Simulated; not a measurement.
# Tl2OsCl6 (started from the K2PtCl6 type) (Fm-3m): how robust is the cRPA U?, part 2 of 2

Aim: hold the target of a cRPA run on Tl2OsCl6 (started from the K2PtCl6 type) (Fm-3m) and move one thing at a time.

Constrained RPA on PBEsol, plane waves, PAW.

So far. Step 2 (Base: Os t2g, bands v2 to c1, 2×2×2 mesh, medium …): On the Os t2g shell, screening brings the on-site interaction from 9.5 eV down to U = 2.33 eV. Step 3 (Changed: 4×4×4 mesh): On the Os t2g shell, screening brings the on-site interaction from 9.2 eV down to U = 2.34 eV.

The structure was built from a prototype and need not be the compound's stable phase.

## 6. Changed: a hybrid parent, which the program doesn't serve

This step: constrained RPA on HSE06, plane waves, PAW.

input.yaml

```yaml
crystal:
  lattice:
    - [4.79022585, 0.0, -4.79022585]
    - [0.0, 4.79022585, -4.79022585]
    - [4.79022585, 4.79022585, 0.0]
  atoms:
    - { symbol: Tl, position: [0.25, 0.25, 0.25] }
    - { symbol: Tl, position: [0.75, 0.75, 0.75] }
    - { symbol: Os, position: [0.0, 0.0, 0.0] }
    - { symbol: Cl, position: [0.2409702821, 0.2409702821, 0.7590297179] }
    - { symbol: Cl, position: [0.7590297179, 0.7590297179, 0.2409702821] }
    - { symbol: Cl, position: [0.2409702821, 0.7590297179, 0.2409702821] }
    - { symbol: Cl, position: [0.7590297179, 0.2409702821, 0.7590297179] }
    - { symbol: Cl, position: [0.7590297179, 0.2409702821, 0.2409702821] }
    - { symbol: Cl, position: [0.2409702821, 0.7590297179, 0.7590297179] }
kpoints:
  mp_grid: { grid: [4, 4, 4] }
hamiltonian:
  xc: hse06
scf:
  occupations: { method: gaussian, width: 0.08 }
  n_extra_bands: 19
  max_iter: 150
  lower_state_search: "off"
output:
  crpa:
    kmesh: [2, 2, 2]
    target_bands: [v2, c1]
    projections: [{ species: Os, l: d, shell: 5, orbitals: [dxz, dyz, dxy] }]
```

The run is started by

```console
> dft run input.yaml --threads 4 --pin off --max-ram 14745MiB --backend cpu --events-out ev --progress --plain --runs-dir out
```

Numbers of over 12 decimals in the logs are rounded to 6 here.

What it wrote:

```text
Error: output.crpa with hamiltonian.xc: <hybrid> — the cRPA pass is not lent the exchange term, and with exact exchange the velocity is complete only between two filled bands or a filled and an empty one, where its q→0 head needs it between a partly filled band and a filled or an empty one too; use an LDA or GGA functional, or a τ-reading meta-GGA without exact exchange such as r2scan
```

It took 0.02 s on 4 threads of Arm Neoverse V1, shared host; peak memory 0.032 GiB.

The program refused the input before any cycle.

The program's message: “Error: output.crpa with hamiltonian.xc: <hybrid> — the cRPA pass is not lent the exchange term, and with exact exchange the velocity is complete only between two filled bands or a filled and an empty …”

The fault put into this input: a hybrid parent, which the program doesn't serve.

## 7. Changed: LDA

This step: constrained RPA on LDA, plane waves, PAW.

Edit input.yaml of step 6 so:

```diff
@@ -18,3 +18,3 @@
 hamiltonian:
-  xc: hse06
+  xc: lda
 scf:
```

What it wrote:

```text
[...]
Crystal: 9 atoms, lattice volume = 219.836 Å³
Basis set: ecut = 420 eV, 4285 PW (Γ)
Bands: 61, of which v1, the nominal top of the filled ones, is band 42 counted from 1 (41 counted from 0)
Symmetry: 48 space group operations
[...]
k-points: 8 of 64
[...]
k-point 7: bands = [... 38 lower, 4.0599, 4.0599, 5.9417, 5.9417, 6.0570, 8.2410, 8.8949, 9.0960, ... 15 higher]
[...]
χ-basis size per q: N_G = 749..796
[...]
Site 2, 5D, 3 of 5 d orbitals (Wannier functions 1, 2, 3; wannier90's mr 2, 3, 5):
      screened: U = 2.2900 eV, U' = 1.8024 eV, J = 0.1969 eV
      screened, to within: U = 4.7e-3 eV, U' = 4.7e-3 eV, J = 4.2e-4 eV
      bare: V = 9.4251 eV, V' = 8.6785 eV, J = 0.2891 eV
[...]
[key lines of the parts left out:]
SCF converged after 9 iterations
Free energy (F): -39682.163975 eV
Fermi energy:    5.869308 eV
```

It took 27 s on 4 threads; peak memory 1 GiB.

Numbers from this step:

| Item | Value |
| --- | --- |
| U | 2.290 eV |
| U prime (inter-orbital) | 1.802 eV |
| J | 0.1969 eV |
| bare V | 9.425 eV |
| bare J | 0.2891 eV |
| stated bound on U | 0.004678 eV |
| U over bare V | 0.2430 |
| electrons in the window | 4.000 |
| head of the constrained inverse dielectric matrix | 0.1805 |
| least eigenvalue of the projection's overlap | 0.5225 |
| target functions | 3 |
| bands in the sums | 86 |
| width of the target bands | 0.9097 eV |
| weight of the projected orbitals in the window | 0.6172 |

On the Os t2g shell, screening brings the on-site interaction from 9.4 eV down to U = 2.29 eV.

## 8. Changed: PBE

This step: constrained RPA on PBE, plane waves, PAW.

Edit input.yaml of step 7 so:

```diff
@@ -18,3 +18,3 @@
 hamiltonian:
-  xc: lda
+  xc: pbe
 scf:
```

What it wrote:

```text
[...]
Crystal: 9 atoms, lattice volume = 219.836 Å³
Basis set: ecut = 420 eV, 4285 PW (Γ)
Bands: 61, of which v1, the nominal top of the filled ones, is band 42 counted from 1 (41 counted from 0)
Symmetry: 48 space group operations
[...]
k-points: 8 of 64
[...]
k-point 7: bands = [... 38 lower, 4.3729, 4.3729, 6.2475, 6.2475, 6.3545, 8.6650, 9.2747, 9.6303, ... 15 higher]
[...]
χ-basis size per q: N_G = 749..796
[...]
Site 2, 5D, 3 of 5 d orbitals (Wannier functions 1, 2, 3; wannier90's mr 2, 3, 5):
      screened: U = 2.4112 eV, U' = 1.9126 eV, J = 0.2017 eV
      screened, to within: U = 5.1e-3 eV, U' = 5.1e-3 eV, J = 4.4e-4 eV
      bare: V = 9.5391 eV, V' = 8.7816 eV, J = 0.2956 eV
[...]
[key lines of the parts left out:]
SCF converged after 8 iterations
Free energy (F): -40756.103062 eV
Fermi energy:    6.178614 eV
```

Run time: 25 s. Hardware: 4 threads; peak memory 1 GiB; 96 s of CPU time.

This step gave:

| Quantity | Value |
| --- | --- |
| U | 2.411 eV |
| U prime (inter-orbital) | 1.913 eV |
| J | 0.2017 eV |
| bare V | 9.539 eV |
| bare J | 0.2956 eV |
| stated bound on U | 0.005003 eV |
| U over bare V | 0.2528 |
| electrons in the window | 4 |
| head of the constrained inverse dielectric matrix | 0.1944 |
| least eigenvalue of the projection's overlap | 0.5312 |
| target functions | 3 |
| bands in the sums | 86 |
| width of the target bands | 0.8587 eV |
| weight of the projected orbitals in the window | 0.6233 |

On the Os t2g shell, screening brings the on-site interaction from 9.5 eV down to U = 2.41 eV.

## 9. Side by side

Times are wall times on 4 threads of Arm Neoverse V1, shared host, good to a factor of about two.

```
          run  bare V (eV)  U (eV)  J (eV)  bound on U (eV)  width (eV)     time
target window         9.45   2.334   0.198           0.0048        0.89     26 s
   4×4×4 mesh         9.19   2.335   0.194           0.0050        0.89  4.5 min
          LDA         9.43   2.290   0.197           0.0047        0.91     27 s
          PBE         9.54   2.411   0.202           0.0050        0.86     25 s
```

## 10. What came out

| Item | Value |
| --- | --- |
| target window | U 2.33 eV, J 0.20 eV |
| 4×4×4 mesh | U 2.34 eV, J 0.19 eV |
| LDA | U 2.29 eV, J 0.20 eV |
| PBE | U 2.41 eV, J 0.20 eV |

4×4×4 mesh moves U by +0.001 eV (within the solver's bounds, for the mean over orbitals) at 10 times the time. LDA moves U by −0.04 eV. PBE moves U by +0.08 eV. The printed bound covers the solver alone, not the mesh. The parent state is non-magnetic and the interaction static (zero frequency); U depends on the window and the orbitals, so it belongs to this model alone. Spin-orbit coupling, which is strong for atoms this heavy, is left out. Coarse meshes can leave U off its limit, most where the target bands are metallic.

[Paths, hosts, dates, memory and timing lines, banners, echoed tables and standing remarks are left out of the program output.]

[Logs are printed without paths, hosts, clocks, repeated set-up lines and the standing remarks that a program may print on its own settings, such as how far it seeks lower states.]

[Runs of the session that timed out or met a known fault of the program may be left out.]

[Hosts, paths, dates, database ids (printed as entryN), source tags and the programs' standing remarks are cut or masked in the printed files.]
